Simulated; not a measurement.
# The 1T-HfTe2 bilayer (AA) between two gates, part 3 of 3

Aim: screening and gap of the neutral 1T-HfTe2 bilayer (AA) between oppositely charged gates.

Plane-wave DFT, PBE-D3(BJ), built-in PAW.

So far. Step 7 (Gated layer, displacement field 3.62 V/nm): There is no gap.

### Step 8. Gated layer, displacement field -1.81 V/nm

input.yaml reads:

```yaml
crystal:
  lattice:
    - [3.8957280908, 0.0, 0.0]
    - [-1.9478640454, 3.3737994929, 0.0]
    - [0.0, 0.0, 51.1165829588]
  atoms:
    - { symbol: Te, position: [0.6666666667, 0.3333333333, 0.4000658654] }
    - { symbol: Hf, position: [0.0, 0.0, 0.435299501] }
    - { symbol: Te, position: [0.3333333333, 0.6666666667, 0.4703000671] }
    - { symbol: Te, position: [0.6666666667, 0.3333333333, 0.5296999329] }
    - { symbol: Hf, position: [0.0, 0.0, 0.564700499] }
    - { symbol: Te, position: [0.3333333333, 0.6666666667, 0.5999341346] }
  periodic: [true, true, false]
  symmetry: { detect: true }
kpoints:
  mp_grid: { grid: [24, 24, 1] }
  band_path:
    path: [[0, 0, 0], [0.5, 0, 0], [0.33333333, 0.33333333, 0], [0, 0, 0]]
    npoints: 16
hamiltonian:
  xc: pbe
  dispersion: d3bj
scf:
  occupations: { method: fermi_dirac, width: 0.02585 }
  convergence: { dr2_threshold: 1.0e-10 }
output:
  forces: true
  eigenvalues: true
  dos: { projected: true, e_range: [-3, 3], de: 0.01 }
  write_potential: true
  write_density: true
  volumetric_format: npy
  elf: true
external_charges:
  - { charge: 0, barrier: 10, axis: 3, height: 34.167, sigma: 0.25 }
  - { charge: 0.013143, axis: 3, height: 35.667, sigma: 0.5 }
  - { charge: 0, barrier: 10, axis: 3, height: 16.95, sigma: 0.25 }
  - { charge: -0.013143, axis: 3, height: 15.45, sigma: 0.5 }
```

On the command line:

```
$ dft run input.yaml --threads 4 --pin off --max-ram 16384MiB --backend cpu --events-out ev --progress --plain --runs-dir out
```

Numbers of over 12 decimals in the logs are rounded to 6 here.

Log:

```text
[...]
Crystal: 6 atoms, lattice volume = 671.846 Å³
Basis set: ecut = 420 eV, 13311 PW (Γ), exchange–correlation on 54×54×720 points (8 copies of the dense FFT grid, shifted against one another)
Bands: 70, of which v1, the nominal top of the filled ones, is band 58 counted from 1 (57 counted from 0)
Symmetry: 6 space group operations
k-points: 61 of 576 (time reversal used)
[...]
--- Band table (eV; the first three rows and the last of 61) ---
  k-point 0: bands = [... 54 lower, -4.3086, -4.3086, -4.1395, -4.1395, -3.8404, -3.6877, -3.6877, -3.6651, ... 8 higher]
  k-point 1: bands = [... 54 lower, -4.6000, -4.4477, -4.4461, -4.2863, -3.8039, -3.6367, -3.5546, -3.5257, ... 8 higher]
  k-point 2: bands = [... 54 lower, -5.0994, -4.9763, -4.7021, -4.5427, -3.8361, -3.6674, -3.3249, -3.3033, ... 8 higher]
  k-point 60: bands = [... 54 lower, -7.0743, -7.0519, -6.8042, -6.7751, -3.0084, -2.9417, -2.7981, -2.7896, ... 8 higher]
[key lines of the parts left out:]
SCF converged after 12 iterations
Free energy (F): -59369.638776 eV
Fermi energy:    -4.655828 eV
```

It took 3.4 min on 4 threads of Arm Neoverse V1, shared host; peak memory 2.9 GiB.

The density of states has structure finer than the step of the table below, so its rows give means over 0.2 eV, whole bins alone (the curve runs from -3 to 1.99 eV). Peaks (eV: height): -2.70: 12.2, -2.61: 13.1, -2.25: 12.4, -2.16: 10.6, -2.08: 12.3, -1.98: 13.7, -1.92: 12.6.

Density of states against energy, zero at the Fermi level; means over each step:

```csv
energy (eV),density of states (states/eV a cell)
-2.8,5.35
-2.6,10.2
-2.4,7.54
-2.2,9.03
-2.0,10.8
-1.8,5.92
-1.6,5.98
-1.4,5.67
-1.2,4.02
-1.0,3.40
-0.8,2.87
-0.6,1.81
-0.4,1.02
-0.2,0.833
0.0,1.72
0.2,2.29
0.4,2.39
0.6,2.82
0.8,4.16
1.0,3.65
1.2,2.27
1.4,2.76
1.6,4.83
1.8,3.94
```

There is no gap.

### Step 9. The series together

This step: plane-wave DFT, PBE-D3(BJ), built-in PAW; response to a displacement field between two gates.

The potential behind each gate is read from every run and counted from the uncharged case.

This step gave:

| Quantity | Value |
| --- | --- |
| electrostatic distance between the gates | 7.650 Å |
| geometric distance between the gates | 20.22 Å |

Electron's potential behind the upper gate less behind the lower, less the value without field. Step of the electron's potential energy between the gates against displacement field D/eps0:

```csv
displacement field D/eps0 (V/nm),step of the electron's potential energy between the gates (eV)
-1.81,-1.38
0.00,0
0.90,0.692
1.81,1.38
2.71,2.08
3.62,2.77
```

By hand: 3.62 V/nm over the 20.22 Å between the sheets would give 7.32 V in vacuum; the run has 2.77 V, as over 7.65 Å.

### Step 10. The same run with other settings

This step: plane-wave DFT, PBE-D3(BJ), built-in PAW.

An input spoilt on purpose, to show how the run answers: it repeats the earlier run at 0.905 V/nm with scf.convergence.dr2_threshold from 1e-10 to -1e-06, and scf.max_iter set to 60.

input.yaml, the sections that differ from step 8:

```yaml
scf:
  occupations: { method: fermi_dirac, width: 0.02585 }
  convergence: { dr2_threshold: -1.0e-06 }
  max_iter: 60
output:
  forces: true
  eigenvalues: true
  write_potential: true
  write_density: true
  volumetric_format: npy
external_charges:
  - { charge: 0, barrier: 10, axis: 3, height: 34.167, sigma: 0.25 }
  - { charge: -0.006572, axis: 3, height: 35.667, sigma: 0.5 }
  - { charge: 0, barrier: 10, axis: 3, height: 16.95, sigma: 0.25 }
  - { charge: 0.006572, axis: 3, height: 15.45, sigma: 0.5 }
# crystal, kpoints, hamiltonian: as in step 8
```

Log:

```text
Error: invalid value for `scf.convergence.dr2_threshold`: must be finite and > 0; got -0.000001 eV
```

Elapsed: 0.02 s, on 4 threads; peak memory 0.033 GiB.

The input was rejected at the start.

The program's message: “Error: invalid value for `scf.convergence.dr2_threshold`: must be finite and > 0; got -0.000001 eV”

The fault put into the input: a threshold that can't be met.

### Step 11. The same run with other settings

Another changed input: it repeats the earlier run at 0.905 V/nm with scf.occupations.method from fermi_dirac to methfessel_paxton, scf.occupations.width from 0.02585 to 0.2 and basis.ecutrho_ratio to 8.

Changes to input.yaml since step 10:

```diff
@@ -23,5 +23,4 @@
 scf:
-  occupations: { method: fermi_dirac, width: 0.02585 }
-  convergence: { dr2_threshold: -1.0e-06 }
-  max_iter: 60
+  occupations: { method: methfessel_paxton, width: 0.2 }
+  convergence: { dr2_threshold: 1.0e-10 }
 output:
@@ -37 +36,3 @@
   - { charge: 0.006572, axis: 3, height: 15.45, sigma: 0.5 }
+basis:
+  ecutrho_ratio: 8
```

Log:

```text
[...]
Crystal: 6 atoms, lattice volume = 671.846 Å³
Basis set: ecut = 420 eV, 13311 PW (Γ), exchange–correlation on 80×80×972 points (8 copies of the dense FFT grid, shifted against one another)
Bands: 70, of which v1, the nominal top of the filled ones, is band 58 counted from 1 (57 counted from 0)
Symmetry: 6 space group operations
k-points: 61 of 576 (time reversal used)
[...]
SCF iter  13: F=-59369.643657 eV  HF=-59369.643657 eV  |F-HF|=1.44e-9  |Δ(HF+E_count)|=   4.29e-9  S|Δr|=    0.00e0  Δρ=3.95e-8  dr2=6.75e-12  ethr=1.00e-12  ⟨swp⟩=24.8  Hψ=37407  notcnv=0
SCF 1 converged in 13 iterations: F = -59369.643657 eV  dr2 = 6.75e-12
[...]
SCF converged after 13 iterations
Stability not checked: this state was not tested for a lower state beside it, because cold or Methfessel-Paxton smearing, or corrected tetrahedra, fill the levels in a way that the test cannot read (fill_not_monotonic; see scf.lower_state_search)
Free energy (F): -59369.643657 eV
[...]
Internal energy: -59369.643051 eV  (E = F + TS)
E sigma→0 (E₀):  -59369.643505 eV
Entropy (-TS):   -0.000606 eV (-0.101 meV/atom)
Fermi energy:    -4.656299 eV
[...]
--- Forces (eV/Å), atoms and charges each counted from 1 ---
  atom   1  Te     0.00000000    -0.00000000     0.01838914
  atom   2  Hf    -0.00000000     0.00000000     0.00892345
  atom   3  Te    -0.00000000     0.00000000    -0.01189557
  atom   4  Te     0.00000000    -0.00000000     0.00108918
  atom   5  Hf     0.00000000    -0.00000000     0.01111459
  atom   6  Te    -0.00000000     0.00000000    -0.02619332
  external charge   1     0.00000000     0.00000000     0.01302301
  external charge   2     0.00000000     0.00000000    -0.00029762
  external charge   3     0.00000000     0.00000000    -0.01444991
  external charge   4     0.00000000     0.00000000     0.00029696
  max |Σ_I F_I| component, the external charges' with the atoms': 7.64e-8 eV/Å
--- Band table (eV; the first three rows and the last of 61) ---
  k-point 0: bands = [... 54 lower, -4.3059, -4.3059, -4.1383, -4.1383, -3.8389, -3.6839, -3.6839, -3.6666, ... 8 higher]
  k-point 1: bands = [... 54 lower, -4.5975, -4.4466, -4.4435, -4.2852, -3.8023, -3.6354, -3.5517, -3.5245, ... 8 higher]
  k-point 2: bands = [... 54 lower, -5.0969, -4.9754, -4.6996, -4.5416, -3.8344, -3.6664, -3.3232, -3.3002, ... 8 higher]
  k-point 60: bands = [... 54 lower, -7.0662, -7.0551, -6.7961, -6.7817, -3.0064, -2.9415, -2.7943, -2.7901, ... 8 higher]
```

It took 3.5 min on 4 threads; peak memory 2.9 GiB; 14 min of CPU time.

```csv
quantity,this run,earlier run,difference
"potential beyond the upper barrier and gate, less the barrier, from the Fermi level (eV)",5.002,5.000,0.0019
```

Nothing in the table moves by 0.01 in its unit. The run took 13 SCF cycles against 12.

The change did no harm here.

### Step 12. Outcome

```
gap with uncharged gates                 : none
electrostatic distance between the gates : 7.65 Å
geometric distance between the gates     : 20.2 Å
gap at 3.62 V/nm                         : none
```

The stack has no gap, with or without a field of 3.6 V/nm. The layers screen the field: the voltage is that of a vacuum gap 12.6 Å narrower than the real distance. The gates are charged sheets behind model barriers, not atoms. Gaps are the smaller of those on the path and on the mesh; band edges between these points would make them smaller still. The main runs have no spin polarisation; a magnetic state could lie lower and would change these results. Spin-orbit coupling is left out, which matters for the bands of elements this heavy.

[Logs are printed without paths, hosts, clocks, repeated set-up lines and the standing remarks that a program may print on its own settings, such as how far it seeks lower states.]

[Hosts, paths, dates, database ids (printed as entryN), source tags and the programs' standing remarks are cut or masked in the printed files.]

[Maps of the electrostatic potential energy from the program leave out the sawtooth potential of an applied field or a dipole correction, so their vacuum need not be flat; planar profiles and work functions include it.]

[The density of states shown here was stored with 400 of the rows of the run's finer table, so its peaks can read low, often by over a quarter, or be missed, and its means over a window can be off by a tenth or more.]
